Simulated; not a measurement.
# Pd/LiF/Fe: predicting the conductance of a thicker barrier

How it was computed: unnamed code, plane waves with PAW datasets, PBE. Interfaces are relaxed in a short slab (with D3(BJ) where the barrier is layered), set between ideal electrode layers that go on as semi-infinite leads, and the zero-bias conductance G at 300 K comes from T(E) on a typed mesh. The error is the largest of the program's estimates from energy step, mesh, the leads' potential steps and neutrality; its separate bound for narrow resonances between the energies solved isn't counted and can be far larger. The lower electrode is Pd (fcc 001), the upper Fe (bcc 001) and the barrier LiF (rock salt 001), on a net of side 2.786 Å; d is the distance between the electrodes' last planes. The runs are spin-polarised, with magnetic electrodes parallel.

Runs in hand:

| planes in the barrier | d (Å) | G (S/m²) | error (%) | lead step (meV) |
| --- | --- | --- | --- | --- |
| 2 | 7.52 | 1.14e12 | 9 | 7 |
| 3 | 9.80 | 3.38e10 | 12 | 7 |

Q: A further run has 4 planes, d = 12.08 Å. Fit G ∝ exp(−βd) to the rows shown and predict its conductance.

**Worked fit.** Through two points, β = ln(1.14e12 / 3.38e10) / (9.80 − 7.52) = 3.52 / 2.28 = 1.543 Å⁻¹. From the last point shown, G = 3.38e10 × exp(−1.543 × 2.28) = 1.00e9 S/m².

What the calculation gave: The run gave 6.59e8 S/m², with an error estimate of 17 % and a lead step of 7 meV. The prediction is 1.52 times that, too high by 52 %. That lies within the runs' own error estimates, carried through the fit.

**Limits.** The interfaces are ideal, one cell wide, strained to a common net and relaxed from one registry with their symmetry kept. PBE's gaps are too small, so true decay constants are likely larger where the Fermi level lies deep in a gap. No spin-orbit coupling, phonons, disorder or image charges enter. The rows shown are chosen by tests on error estimates (under 100 to 120 %), lead steps (under 150 meV, though the program warns over 25), intact interfaces and, for fits, a steady trend in the rows shown; the data set holds 414 series of this kind, and not all pass.

Measured cost of this study's runs, whether or not they are used above (cutoff 420 eV), all on 4 threads of Arm Neoverse V2, shared host:

| run | level | formula | atoms | k-mesh | wall time |
| --- | --- | --- | --- | --- | --- |
| cell relaxation | PBE | Pd | 2 | 12×12×8 | 3.1 s |
| cell relaxation | PBE, spin-polarised | Fe | 2 | 12×12×11 | 12 s |
| relaxation of atoms | PBE, spin-polarised | LiFePdF | 16 | 8×8×1 | 4.8 min |
| SCF and transmission | PBE, spin-polarised | Li2Fe13Pd8F2 | 25 | 10×10×1 | 8.9 min |
| SCF and transmission | PBE, spin-polarised | Li3Fe13Pd8F3 | 27 | 10×10×1 | 10 min |
| SCF and transmission | PBE, spin-polarised | Li4Fe13Pd8F4 | 29 | 10×10×1 | 11 min |
